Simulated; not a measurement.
Records of electronic-structure calculations.

### GaI3 (model cell, started as ReO3 type): phonons and vibrational spectra

It takes space group Pm-3m (No. 221, cubic). Conventional cell: a = 5.587 Å, b = 5.587 Å, c = 5.587 Å, α = 90.00°, β = 90.00°, γ = 90.00°. Ga has 6 I at 2.79 Å nearest. Nearest to I lie 2 Ga at 2.79 Å. Farther neighbours and most contacts between anions are not listed.

```xyz
4
Lattice="5.5867 0.0000 0.0000 0.0000 5.5867 0.0000 0.0000 0.0000 5.5867" Properties=species:S:1:pos:R:3 pbc="T T T"
Ga    0.0000    0.0000    0.0000
I     2.7933    0.0000    0.0000
I     0.0000    2.7933    0.0000
I     0.0000    0.0000    2.7933
```

* method: DFT PBEsol, scalar-relativistic, plane waves, PAW
* program: unnamed code
* settings of one run: cutoff 420 eV, 8×8×8 k-mesh, Methfessel-Paxton occupations, smearing width 0.15 eV
* cost: 3 runs, 2.4 min in all on 4 threads of Arm Neoverse V2, shared host (the runs of this entry)
* notes: The structure was built from a prototype and need not be the compound’s stable phase. With no gap, or one that is small against the smearing, the frequencies hang on the k mesh and the smearing, most of all near Kohn anomalies. Spin-orbit coupling is left out, which can matter for the heavy elements here. The starting cell was built on a prototype and not taken from a measurement, so the phase need not exist. These are harmonic frequencies at zero temperature: anharmonic shifts, linewidths and thermal expansion are left out.
* space group after relaxation (within 0.01 Å): Pm-3m
* volume per atom: 43.6 Å³
* electronic character: no gap on this mesh
* highest optical mode at the zone centre (no LO-TO term): 106 cm⁻¹
* lowest optical zone-centre mode: -57.6 cm⁻¹
* imaginary modes at Γ (the only wavevector solved): yes

A zone-centre mode is imaginary (57.6i cm⁻¹), so this structure is not a minimum of the energy. The optical modes at Γ span -58 to 106 cm⁻¹ (negative means imaginary).

[Logs are printed without paths, hosts, clocks, repeated set-up lines and the standing remarks that a program may print on its own settings, such as how far it seeks lower states.]

[Hosts, paths, dates, database ids (printed as entryN), source tags and the programs' standing remarks are cut or masked in the printed files.]
